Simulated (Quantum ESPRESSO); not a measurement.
**AlAs: polytypes and their gaps**

Polytypes differ only in how the bilayers stack. How do gap and energy follow the share h of hexagonal layers?

Calculated with Quantum ESPRESSO 7.5, PBEsol, GBRV 1.5 ultrasoft potentials, cutoff 680 eV, Fermi–Dirac smearing 0.02 eV, k-mesh 10×10×10, no spin polarisation, no spin-orbit coupling in one row; meshes follow the cell at fixed spacing.

The series also meant to hold 0.4 (share of hexagonal layers); those runs didn't finish, missed their thresholds or give no value for this table.

```
polytype       h  atoms  space group  in-plane a (Å)  gap (eV)  lowest empty level  energy above the first row (meV a formula unit)
      3C       0      2        F-43m          4.0160     1.333     off Γ, indirect                                              0.0
      8H    0.25     16       P6_3mc          4.0139     1.464     off Γ, indirect                                              1.5
      4H     0.5      8       P6_3mc          4.0115     1.532     off Γ, indirect                                              3.5
      9R  0.6667      6          R3m          4.0100     1.520     off Γ, indirect                                              5.5
      2H       1      4       P6_3mc          4.0068     1.611     off Γ, indirect                                              9.6
```

**Question.** Estimate the gap at h = 0.3333, a row left out above.

The gap is fitted as a line in h, over h = 0, 0.25 and 0.5. Rows of larger h or with the lowest empty level of another kind are set aside; among the rest its place may still shift.

A straight line through the 3 rows: the means are 0.25 for h and 1.443 for the gap, Σ(Δx)² = 0.125 and ΣΔxΔy = 0.04975, so the slope is 0.04975/0.125 = 0.398 and the intercept 1.443 − (0.398)(0.25) = 1.3435.

The line gives 1.476 eV. The run itself gives 1.530 eV, so the estimate misses by 0.054 eV, more than the largest misfit of the fitted rows (0.021 eV).

With the withheld row included, the lowest energy is at h = 0, and all rows lie within 9.6 meV a formula unit; the meshes differ from cell to cell, so differences of a meV or two aren't resolved. Semilocal functionals give gaps that are too small, and the error differs from valley to valley, so the order of close valleys can be wrong too. Spin-orbit coupling, left out here, splits the valence top by 0.1 eV or more with such elements and lowers the gap.

Measured cost of this study's runs, whether or not they are used above (Quantum ESPRESSO's pw.x, cell relaxation, bands at fixed density and linear response, PBEsol, AlAs, cutoff 680.3 eV), all on 8 MPI ranks of Arm Neoverse V1, shared host:

| atoms | k-mesh | wall time |
| --- | --- | --- |
| 2 | 10×10×10 | 36 s |
| 16 | 10×10×2 | 42 min |
| 12 | 10×10×2 | 21 min |
| 8 | 10×10×3 | 7.2 min |
| 6 | 10×10×10 | 51 min |
| 4 | 10×10×5 | 2 min |

[Logs are printed without paths, hosts, clocks, repeated set-up lines and the standing remarks that a program may print on its own settings, such as how far it seeks lower states.]
